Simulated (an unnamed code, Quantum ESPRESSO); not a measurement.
# honeycomb AlP, layer by layer, part 7 of 8

Aim: screening, gap and ionisation potential of honeycomb AlP against the number of layers.

Quantum ESPRESSO 7.5; plane-wave DFT, PBE, GBRV ultrasoft pseudopotentials; geometry by the unnamed code with PAW datasets.

So far. Step 13 (Potential by pp.x, 2 layers): The slope in the vacuum is 0.100 eV/Å for an applied 0.10 V/Å, as it should be. Step 14 (Band structure, 2 layers: no field): Along this path the valence top lies at Γ and the conduction bottom at M.

### 19. Ground state, 3 layers: field 0.1 V/Å

n3.f1.in

```
&control
  prefix = 'n3.f1'
  outdir = './out'
  pseudo_dir = './pseudo'
  calculation = 'scf'
  tprnfor = .true.
  tefield = .true.
  dipfield = .true.
/
&system
  ibrav = 0
  nat = 6
  ntyp = 2
  ecutwfc = 40
  ecutrho = 200
  occupations = 'smearing'
  smearing = 'fd'
  degauss = 0.004
  edir = 3
  emaxpos = 0.97
  eopreg = 0.04
  eamp = 0.00194469
  nbnd = 16
/
&electrons
  conv_thr = 1e-09
  mixing_beta = 0.4
  electron_maxstep = 120
  mixing_mode = 'plain'
  startingpot = 'file'
/
ATOMIC_SPECIES
  P   30.9738  p_pbe_v1.5.uspp.F.UPF
  Al  26.9815  al_pbe_v1.uspp.F.UPF
CELL_PARAMETERS angstrom
  3.90686731990912 0.00000000000000 -0.00000000000000
  -1.95343365995456 3.38344634825653 -0.00000000000000
  -0.00000000000000 -0.00000000000000 24.50000000000000
ATOMIC_POSITIONS crystal
  P   0.666666666667 0.333333333333 0.368937150308
  Al  0.333333333333 0.666666666667 0.386647223546
  P   0.333333333333 0.666666666667 0.496235353293
  Al  0.666666666667 0.333333333333 0.522166653387
  P   0.666666666667 0.333333333333 0.625932257179
  Al  0.333333333333 0.666666666667 0.600081362286
K_POINTS automatic
  6 6 1 0 0 0
```

Command:

```bash
$ cp -r out/n3.f0.save out/n3.f1.save
$ OMP_NUM_THREADS=1 mpirun -n 2 pw.x -nk 2 -in n3.f1.in > n3.f1.out
```

The program printed:

```text
[banner, memory and clock lines left out]
Program PWSCF v.7.5 starts
[...]
number of electrons       =        24.00
     number of Kohn-Sham states=           16
     kinetic-energy cutoff     =      40.0000  Ry
     charge density cutoff     =     200.0000  Ry
[...]
number of k points=    20  Fermi-Dirac smearing, width (Ry)=  0.0040
[...]
Dense  grid:   104381 G-vectors     FFT dimensions: (  36,  36, 216)
[...]
The initial density is read from file :
[...]
negative rho (up, down):  3.714E-04 0.000E+00
[...]
Starting wfcs are   24 randomized atomic wfcs
[...]
negative rho (up, down):  3.712E-04 0.000E+00
[...]
estimated scf accuracy    <       0.03115139 Ry
[...]
negative rho (up, down):  3.749E-04 0.000E+00
[...]
estimated scf accuracy    <       2.41578998 Ry
[...]
negative rho (up, down):  3.722E-04 0.000E+00
[...]
estimated scf accuracy    <       0.00568942 Ry
[...]
negative rho (up, down):  3.712E-04 0.000E+00
[...]
estimated scf accuracy    <       0.00392809 Ry
[...]
negative rho (up, down):  3.707E-04 0.000E+00
[...]
estimated scf accuracy    <       0.00195791 Ry
[...]
negative rho (up, down):  3.708E-04 0.000E+00
[...]
estimated scf accuracy    <       0.00087388 Ry
[...]
negative rho (up, down):  3.712E-04 0.000E+00
[...]
estimated scf accuracy    <       0.00032325 Ry
[...]
negative rho (up, down):  3.719E-04 0.000E+00
[...]
estimated scf accuracy    <       0.00001802 Ry
[...]
negative rho (up, down):  3.717E-04 0.000E+00
[...]
estimated scf accuracy    <       0.00003805 Ry
[...]
negative rho (up, down):  3.716E-04 0.000E+00
[...]
estimated scf accuracy    <       0.00002224 Ry
[...]
negative rho (up, down):  3.716E-04 0.000E+00
[...]
estimated scf accuracy    <       0.00000010 Ry
[...]
negative rho (up, down):  3.716E-04 0.000E+00
[...]
estimated scf accuracy    <       0.00000002 Ry
[...]
negative rho (up, down):  3.716E-04 0.000E+00
[...]
estimated scf accuracy    <          5.2E-09 Ry
[...]
negative rho (up, down):  3.715E-04 0.000E+00
[...]
Computed dipole along edir(3) :
        Dipole                0.3335 Ry au,          0.8477 Debye
        Dipole field          0.0019 Ry au,
        E field amplitude [Ha a.u.]:  1.9447E-03
        Potential amp.        0.0024 Ry
        Total length         44.4464 bohr
[...]
the Fermi energy is    -1.0130 ev
!    total energy              =     -66.82702303 Ry
     estimated scf accuracy    <          5.0E-10 Ry
     smearing contrib. (-TS)   =      -0.00030625 Ry
     internal energy E=F+TS    =     -66.82671677 Ry
[...]
one-electron contribution =    -485.58997348 Ry
     hartree contribution      =     247.53795734 Ry
     xc contribution           =     -30.66226949 Ry
     ewald contribution        =     201.88822645 Ry
     electric field correction =      -0.00065759 Ry
     convergence has been achieved in  14 iterations
     negative rho (up, down):  3.715E-04 0.000E+00
[...]
Total force =     0.007489     Total SCF correction =     0.000050
[...]
```

Read from the output:

* free energy: -909.2280 eV
* energy at zero smearing: -909.2259 eV
* Fermi energy: -1.013 eV
* dipole along the normal: 0.1765 e·Å
* valence top, on the run's zero: -1.143 eV
* conduction bottom, on the run's zero: -0.8628 eV
* gap by band count: 0.2802 eV

### 20. Electrostatic potential, 3 layers

n3.f1.pot.in

```
&inputpp
  prefix = 'n3.f1'
  outdir = './out'
  filplot = 'n3.f1.pot.dat'
  plot_num = 11
/
```

Command:

```bash
$ OMP_NUM_THREADS=1 mpirun -n 2 pp.x -in n3.f1.pot.in > n3.f1.pot.out
```

Numbers from this step:

* slope of the potential above: 0.1000 eV/Å
* upper vacuum line continued to the top atoms, over the valence top: 4.394 eV
* slope of the potential below: 0.09997 eV/Å
* lower vacuum line continued to the bottom atoms, over the valence top: 6.181 eV

The slope in the vacuum is 0.100 eV/Å for an applied 0.10 V/Å, as it should be.

### 21. Band structure, 3 layers: no field

n3.f0.bands.in is the input of step 19 with these lines changed:

```diff
@@ -1,7 +1,6 @@
 &control
-  prefix = 'n3.f1'
+  prefix = 'n3.f0.bands'
   outdir = './out'
   pseudo_dir = './pseudo'
-  calculation = 'scf'
-  tprnfor = .true.
+  calculation = 'bands'
   tefield = .true.
@@ -21,3 +20,3 @@
   eopreg = 0.04
-  eamp = 0.00194469
+  eamp = 0.0
   nbnd = 16
@@ -25,7 +24,6 @@
 &electrons
-  conv_thr = 1e-09
+  conv_thr = 1e-07
   mixing_beta = 0.4
   electron_maxstep = 120
-  mixing_mode = 'plain'
-  startingpot = 'file'
+  mixing_mode = 'local-TF'
 /
@@ -45,3 +43,7 @@
   Al  0.333333333333 0.666666666667 0.600081362286
-K_POINTS automatic
-  6 6 1 0 0 0
+K_POINTS crystal_b
+4
+  0.0000000000 0.0000000000 0.0000000000 12
+  0.5000000000 0.0000000000 0.0000000000 12
+  0.3333333333 0.3333333333 0.0000000000 12
+  0.0000000000 0.0000000000 0.0000000000 1
```

Command:

```bash
$ cp -r out/n3.f0.save out/n3.f0.bands.save
$ cp out/n3.f0.xml out/n3.f0.bands.xml
$ OMP_NUM_THREADS=1 mpirun -n 2 pw.x -nk 2 -in n3.f0.bands.in > n3.f0.bands.out
```

The program printed:

```text
[banner, memory and clock lines left out]
Program PWSCF v.7.5 starts

          URL

     Presently no symmetry can be used with electric field

     Atomic positions and unit cell read from directory:
     ./out/n3.f0.bands.save/

     G-vector sticks info

     bravais-lattice index     =            0
     lattice parameter (alat)  =       7.3829  a.u.
     unit-cell volume          =    2185.4992 (a.u.)^3
     number of atoms/cell      =            6
     number of atomic types    =            2
     number of electrons       =        24.00
     number of Kohn-Sham states=           16
     kinetic-energy cutoff     =      40.0000  Ry
     charge density cutoff     =     200.0000  Ry
     Exchange-correlation= SLA  PW   PBE  PBE
                           (   1   4   3   4   0   0   0)

     celldm(1)=   7.382909  celldm(2)=   0.000000  celldm(3)=   0.000000
     celldm(4)=   0.000000  celldm(5)=   0.000000  celldm(6)=   0.000000

     crystal axes: (cart. coord. in units of alat)
               a(1) = (   1.000000   0.000000  -0.000000 )
               a(2) = (  -0.500000   0.866025  -0.000000 )
               a(3) = (  -0.000000  -0.000000   6.271009 )

     reciprocal axes: (cart. coord. in units 2 pi/alat)
               b(1) = (  1.000000  0.577350  0.000000 )
               b(2) = (  0.000000  1.154701  0.000000 )
               b(3) = (  0.000000  0.000000  0.159464 )

     PseudoPot. # 1 for P  read from file:
     ./pseudo/p_pbe_v1.5.uspp.F.UPF
     Pseudo is Ultrasoft + core correction, Zval =  5.0
     Generated by new atomic code, or converted to UPF format
     Using radial grid of  903 points,  6 beta functions with:
                l(1) =   0
                l(2) =   0
                l(3) =   1
                l(4) =   1
                l(5) =   2
                l(6) =   2
     Q(r) pseudized with  8 coefficients,  rinner =    1.300   1.300   1.300
                                                       1.300   1.300

     PseudoPot. # 2 for Al read from file:
     ./pseudo/al_pbe_v1.uspp.F.UPF
     Pseudo is Ultrasoft + core correction, Zval =  3.0
     Generated by new atomic code, or converted to UPF format
     Using radial grid of  893 points,  3 beta functions with:
                l(1) =   0
                l(2) =   1
                l(3) =   2
     Q(r) pseudized with  8 coefficients,  rinner =    0.900   0.900   0.900
                                                       0.900   0.900

     atomic species   valence    mass     pseudopotential
     P                 5.00    30.97380     P ( 1.00)
     Al                3.00    26.98150     Al( 1.00)

     No symmetry found

   Cartesian axes

     site n.     atom                  positions (alat units)
         1        P      tau(   1) = (   0.5000000   0.2886751   2.3136082  )
         2        Al     tau(   2) = (  -0.0000000   0.5773503   2.4246682  )
         3        P      tau(   3) = (  -0.0000000   0.5773503   3.1118964  )
         4        Al     tau(   4) = (   0.5000000   0.2886751   3.2745118  )
         5        P      tau(   5) = (   0.5000000   0.2886751   3.9252268  )
         6        Al     tau(   6) = (  -0.0000000   0.5773503   3.7631156  )

     number of k points=    37  Fermi-Dirac smearing, width (Ry)=  0.0040
                       cart. coord. in units 2pi/alat
        k(    1) = (   0.0000000   0.0000000   0.0000000), wk =   0.0540541
        k(    2) = (   0.0416667   0.0240563   0.0000000), wk =   0.0540541
        k(    3) = (   0.0833333   0.0481125   0.0000000), wk =   0.0540541
        k(    4) = (   0.1250000   0.0721688   0.0000000), wk =   0.0540541
        k(    5) = (   0.1666667   0.0962250   0.0000000), wk =   0.0540541
        k(    6) = (   0.2083333   0.1202813   0.0000000), wk =   0.0540541
        k(    7) = (   0.2500000   0.1443376   0.0000000), wk =   0.0540541
        k(    8) = (   0.2916667   0.1683938   0.0000000), wk =   0.0540541
        k(    9) = (   0.3333333   0.1924501   0.0000000), wk =   0.0540541
        k(   10) = (   0.3750000   0.2165064   0.0000000), wk =   0.0540541
        k(   11) = (   0.4166667   0.2405626   0.0000000), wk =   0.0540541
        k(   12) = (   0.4583333   0.2646189   0.0000000), wk =   0.0540541
        k(   13) = (   0.5000000   0.2886751   0.0000000), wk =   0.0540541
        k(   14) = (   0.4861111   0.3127314   0.0000000), wk =   0.0540541
        k(   15) = (   0.4722222   0.3367877   0.0000000), wk =   0.0540541
        k(   16) = (   0.4583333   0.3608439   0.0000000), wk =   0.0540541
        k(   17) = (   0.4444444   0.3849002   0.0000000), wk =   0.0540541
        k(   18) = (   0.4305556   0.4089564   0.0000000), wk =   0.0540541
        k(   19) = (   0.4166667   0.4330127   0.0000000), wk =   0.0540541
        k(   20) = (   0.4027778   0.4570690   0.0000000), wk =   0.0540541
        k(   21) = (   0.3888889   0.4811252   0.0000000), wk =   0.0540541
        k(   22) = (   0.3750000   0.5051815   0.0000000), wk =   0.0540541
        k(   23) = (   0.3611111   0.5292377   0.0000000), wk =   0.0540541
        k(   24) = (   0.3472222   0.5532940   0.0000000), wk =   0.0540541
        k(   25) = (   0.3333333   0.5773503   0.0000000), wk =   0.0540541
        k(   26) = (   0.3055556   0.5292377   0.0000000), wk =   0.0540541
        k(   27) = (   0.2777778   0.4811252   0.0000000), wk =   0.0540541
        k(   28) = (   0.2500000   0.4330127   0.0000000), wk =   0.0540541
        k(   29) = (   0.2222222   0.3849002   0.0000000), wk =   0.0540541
        k(   30) = (   0.1944444   0.3367877   0.0000000), wk =   0.0540541
        k(   31) = (   0.1666667   0.2886751   0.0000000), wk =   0.0540541
        k(   32) = (   0.1388889   0.2405626   0.0000000), wk =   0.0540541
        k(   33) = (   0.1111111   0.1924501   0.0000000), wk =   0.0540541
        k(   34) = (   0.0833333   0.1443376   0.0000000), wk =   0.0540541
        k(   35) = (   0.0555556   0.0962250   0.0000000), wk =   0.0540541
        k(   36) = (   0.0277778   0.0481125   0.0000000), wk =   0.0540541
        k(   37) = (   0.0000000   0.0000000   0.0000000), wk =   0.0540541

     Dense  grid:   104381 G-vectors     FFT dimensions: (  36,  36, 216)

     Smooth grid:    74701 G-vectors     FFT dimensions: (  30,  30, 192)

     The potential is recalculated from file :
     ./out/n3.f0.bands.save/charge-density

     negative rho (up, down):  3.714E-04 0.000E+00

     Adding external electric field

     Computed dipole along edir(3) :
        Dipole                0.2154 Ry au,          0.5474 Debye
        Dipole field          0.0012 Ry au,

        Potential amp.       -0.1101 Ry
        Total length         44.4464 bohr

[...]
c_bands:  1 eigenvalues not converged

     ethr =  4.17E-10,  avg # of iterations = 79.7

     End of band structure calculation

          k = 0.0000 0.0000 0.0000 (  9411 PWs)   bands (ev):

   -14.0940 -12.6120 -11.4124  -6.7921  -3.9131  -3.7020  -3.7020  -2.7271
    -2.7271  -1.7946  -1.5746  -1.5746  -0.5404   1.0644   1.6578   1.6740

          k = 0.0417 0.0241 0.0000 (  9401 PWs)   bands (ev):

   -14.0771 -12.5983 -11.3970  -6.7799  -4.0282  -3.7341  -3.7284  -2.8508
    -2.7438  -1.7757  -1.6854  -1.5987  -0.4163   1.1757   1.6083   1.7179

          k = 0.0833 0.0481 0.0000 (  9381 PWs)   bands (ev):

   -14.0266 -12.5577 -11.3511  -6.7444  -4.3823  -3.8234  -3.7335  -3.1672
    -2.7933  -2.0330  -1.6843  -1.6672  -0.1251   1.4328   1.5187   1.8891

          k = 0.1250 0.0722 0.0000 (  9377 PWs)   bands (ev):

   -13.9433 -12.4919 -11.2757  -6.6895  -4.8672  -3.9538  -3.7395  -3.5739
    -2.8728  -2.4415  -1.7704  -1.6330   0.1412   1.4688   1.6737   2.0107

          k = 0.1667 0.0962 0.0000 (  9381 PWs)   bands (ev):

   -13.8285 -12.4035 -11.1729  -6.6235  -5.3984  -4.1071  -4.0631  -3.7416
    -2.9753  -2.8400  -1.8956  -1.5974   0.1834   1.5037   1.7948   2.1122

          k = 0.2083 0.1203 0.0000 (  9363 PWs)   bands (ev):

   -13.6844 -12.2970 -11.0456  -6.5644  -5.9308  -4.5041  -4.2674  -3.9272
    -3.0914  -3.0910  -2.0304  -1.5789   0.0341   1.3613   1.9912   2.1631

          k = 0.2500 0.1443 0.0000 (  9359 PWs)   bands (ev):

   -13.5141 -12.1790 -10.8983  -6.5647  -6.4173  -4.8906  -4.4229  -4.2759
    -3.2098  -3.1585  -2.1642  -1.5760  -0.1804   1.1861   1.9496   2.0566

          k = 0.2917 0.1684 0.0000 (  9341 PWs)   bands (ev):

   -13.3223 -12.0592 -10.7375  -6.9255  -6.5849  -5.1826  -4.6477  -4.5649
    -3.3228  -3.1596  -2.2886  -1.5819  -0.3978   1.0310   1.7552   1.9202

          k = 0.3333 0.1925 0.0000 (  9351 PWs)   bands (ev):

   -13.1162 -11.9505 -10.5724  -7.3240  -6.7623  -5.4251  -4.8893  -4.6874
    -3.4232  -3.1737  -2.3974  -1.5824  -0.5889   0.9037   1.5185   1.8279

          k = 0.3750 0.2165 0.0000 (  9339 PWs)   bands (ev):

   -12.9071 -11.8681 -10.4153  -7.6442  -7.0011  -5.7064  -4.9159  -4.7863
    -3.5059  -3.2322  -2.4859  -1.5661  -0.7353   0.7987   1.2957   1.7720

          k = 0.4167 0.2406 0.0000 (  9335 PWs)   bands (ev):

   -12.7133 -11.8242 -10.2821  -7.8703  -7.2309  -5.9706  -4.8587  -4.8257
    -3.5673  -3.3310  -2.5512  -1.5370  -0.8262   0.7113   1.1068   1.7432

          k = 0.4583 0.2646 0.0000 (  9318 PWs)   bands (ev):

   -12.5655 -11.8166 -10.1910  -7.9996  -7.3948  -6.1529  -4.9027  -4.7207
    -3.6050  -3.4318  -2.5911  -1.5122  -0.8651   0.6458   0.9793   1.7230

          k = 0.5000 0.2887 0.0000 (  9300 PWs)   bands (ev):

   -12.5075 -11.8207 -10.1583  -8.0407  -7.4543  -6.2178  -4.9175  -4.6742
    -3.6177  -3.4764  -2.6045  -1.5033  -0.8733   0.6196   0.9350   1.7137

          k = 0.4861 0.3127 0.0000 (  9306 PWs)   bands (ev):

   -12.5032 -11.8198 -10.1553  -8.0353  -7.4523  -6.2151  -4.9592  -4.6711
    -3.6476  -3.4741  -2.6395  -1.4912  -0.8255   0.6392   0.9682   1.7295

          k = 0.4722 0.3368 0.0000 (  9296 PWs)   bands (ev):

   -12.4902 -11.8171 -10.1465  -8.0193  -7.4463  -6.2071  -5.0755  -4.6626
    -3.7317  -3.4699  -2.7382  -1.4609  -0.6835   0.6838   1.0718   1.7695

          k = 0.4583 0.3608 0.0000 (  9290 PWs)   bands (ev):

   -12.4688 -11.8131 -10.1321  -7.9928  -7.4370  -6.1946  -5.2465  -4.6512
    -3.8553  -3.4694  -2.8846  -1.4227  -0.4558   0.7299   1.2407   1.8283

          k = 0.4444 0.3849 0.0000 (  9290 PWs)   bands (ev):

   -12.4394 -11.8085 -10.1129  -7.9562  -7.4255  -6.1791  -5.4500  -4.6431
    -3.9966  -3.4785  -3.0585  -1.3824  -0.1592   0.7683   1.4312   1.9308

          k = 0.4306 0.4090 0.0000 (  9294 PWs)   bands (ev):

   -12.4026 -11.8044 -10.0895  -7.9103  -7.4131  -6.1635  -5.6660  -4.6526
    -4.1264  -3.5075  -3.2353  -1.3416   0.1831   0.8010   1.5653   2.1264

          k = 0.4167 0.4330 0.0000 (  9302 PWs)   bands (ev):

   -12.3591 -11.8020 -10.0630  -7.8559  -7.4019  -6.1565  -5.8733  -4.7022
    -4.2093  -3.5830  -3.3751  -1.3010   0.5340   0.8377   1.6268   2.2640

          k = 0.4028 0.4571 0.0000 (  9302 PWs)   bands (ev):

   -12.3102 -11.8027 -10.0349  -7.7948  -7.3940  -6.2003  -6.0209  -4.7979
    -4.2284  -3.7181  -3.4536  -1.2610   0.7690   0.9448   1.6950   2.2287

          k = 0.3889 0.4811 0.0000 (  9300 PWs)   bands (ev):

   -12.2574 -11.8080 -10.0069  -7.7292  -7.3916  -6.3415  -6.0550  -4.9134
    -4.2030  -3.8634  -3.5091  -1.2232   0.8203   1.0791   1.9055   2.2173

          k = 0.3750 0.5052 0.0000 (  9288 PWs)   bands (ev):

   -12.2030 -11.8190  -9.9810  -7.6635  -7.3961  -6.4936  -6.0557  -5.0207
    -4.1620  -3.9789  -3.5655  -1.1892   0.8411   1.0835   2.2285   2.2809

          k = 0.3611 0.5292 0.0000 (  9286 PWs)   bands (ev):

   -12.1511 -11.8354  -9.9594  -7.6041  -7.4068  -6.6162  -6.0552  -5.1039
    -4.1562  -4.0139  -3.6278  -1.1617   0.8596   1.0333   2.2492   2.7232

          k = 0.3472 0.5533 0.0000 (  9280 PWs)   bands (ev):

   -12.1091 -11.8534  -9.9446  -7.5616  -7.4193  -6.6948  -6.0575  -5.1553
    -4.1912  -3.9693  -3.6908  -1.1432   0.8822   0.9768   2.2679   3.1574

          k = 0.3333 0.5774 0.0000 (  9318 PWs)   bands (ev):

   -12.0912 -11.8625  -9.9392  -7.5469  -7.4248  -6.7215  -6.0596  -5.1723
    -4.2068  -3.9362  -3.7253  -1.1365   0.9018   0.9431   2.2758   3.4441

          k = 0.3056 0.5292 0.0000 (  9304 PWs)   bands (ev):

   -12.1687 -11.8257  -9.9648  -7.5764  -7.4056  -6.6307  -6.0361  -5.1094
    -4.1619  -4.0471  -3.5993  -1.1660   0.8735   1.0400   2.2355   3.0999

          k = 0.2778 0.4811 0.0000 (  9303 PWs)   bands (ev):

   -12.3489 -11.7776 -10.0466  -7.5930  -7.3313  -6.4248  -5.9277  -4.9416
    -4.3120  -3.9407  -3.3994  -1.2504   0.9115   1.2100   2.1189   2.7151

          k = 0.2500 0.4330 0.0000 (  9327 PWs)   bands (ev):

   -12.5795 -11.7739 -10.1812  -7.5326  -7.1772  -6.1729  -5.7071  -4.7097
    -4.5163  -3.6926  -3.2127  -1.3633   1.0161   1.3941   1.9673   2.4156

          k = 0.2222 0.3849 0.0000 (  9359 PWs)   bands (ev):

   -12.8331 -11.8278 -10.3545  -7.3626  -6.9584  -5.8989  -5.3950  -4.7033
    -4.3909  -3.4017  -3.0720  -1.4628   1.1305   1.4943   1.8155   2.2217

          k = 0.1944 0.3368 0.0000 (  9345 PWs)   bands (ev):

   -13.0896 -11.9308 -10.5484  -7.0757  -6.7266  -5.6211  -5.0386  -4.7143
    -4.0800  -3.1414  -2.9525  -1.5189   1.1661   1.4544   1.6792   2.1261

          k = 0.1667 0.2887 0.0000 (  9367 PWs)   bands (ev):

   -13.3336 -12.0633 -10.7457  -6.6835  -6.5649  -5.3355  -4.7093  -4.4836
    -3.7622  -3.0833  -2.6895  -1.5367   1.1127   1.2773   1.6648   2.1888

          k = 0.1389 0.2406 0.0000 (  9361 PWs)   bands (ev):

   -13.5539 -12.2050 -10.9320  -6.5326  -6.1991  -4.9802  -4.3948  -4.1065
    -3.4620  -3.0830  -2.3844  -1.5450   0.9659   1.1446   1.7484   2.2524

          k = 0.1111 0.1925 0.0000 (  9377 PWs)   bands (ev):

   -13.7424 -12.3390 -11.0965  -6.5822  -5.6549  -4.5559  -4.0618  -3.8071
    -3.1956  -2.9607  -2.1062  -1.5659   0.7029   1.1680   1.8717   2.1628

          k = 0.0833 0.1443 0.0000 (  9357 PWs)   bands (ev):

   -13.8938 -12.4534 -11.2312  -6.6592  -5.0766  -4.1571  -3.7355  -3.6719
    -2.9806  -2.6043  -1.8774  -1.6052   0.3786   1.2783   1.9043   1.9733

          k = 0.0556 0.0962 0.0000 (  9403 PWs)   bands (ev):

   -14.0043 -12.5400 -11.3308  -6.7292  -4.5137  -3.8879  -3.7256  -3.2650
    -2.8329  -2.1448  -1.7135  -1.6597  -0.0097   1.4394   1.5518   1.9221

          k = 0.0278 0.0481 0.0000 (  9387 PWs)   bands (ev):

   -14.0714 -12.5937 -11.3919  -6.7759  -4.0686  -3.7463  -3.7306  -2.8877
    -2.7510  -1.7844  -1.7062  -1.6071  -0.3780   1.2106   1.5918   1.7376

          k = 0.0000 0.0000 0.0000 (  9411 PWs)   bands (ev):

   -14.0940 -12.6120 -11.4124  -6.7921  -3.9131  -3.7020  -3.7020  -2.7271
    -2.7271  -1.7946  -1.5746  -1.5746  -0.5404   1.0644   1.6578   1.6740

     XML data file, pseudopotentials, collected wavefunctions

```

This step gave:

| Property | Result |
| --- | --- |
| dipole along the normal | 0.1140 e·Å |
| valence top, on the run's zero | -1.137 eV |
| conduction bottom, on the run's zero | -0.8733 eV |
| gap by band count | 0.2632 eV |

(Continued in part 8 of 8.)

[Logs are printed without paths, hosts, clocks, repeated set-up lines and the standing remarks that a program may print on its own settings, such as how far it seeks lower states.]

[Hosts, paths, dates, database ids (printed as entryN), source tags and the programs' standing remarks are cut or masked in the printed files.]

[Maps of the electrostatic potential energy from the unnamed code leave out the sawtooth potential of an applied field or a dipole correction, so their vacuum need not be flat; planar profiles and work functions include it.]
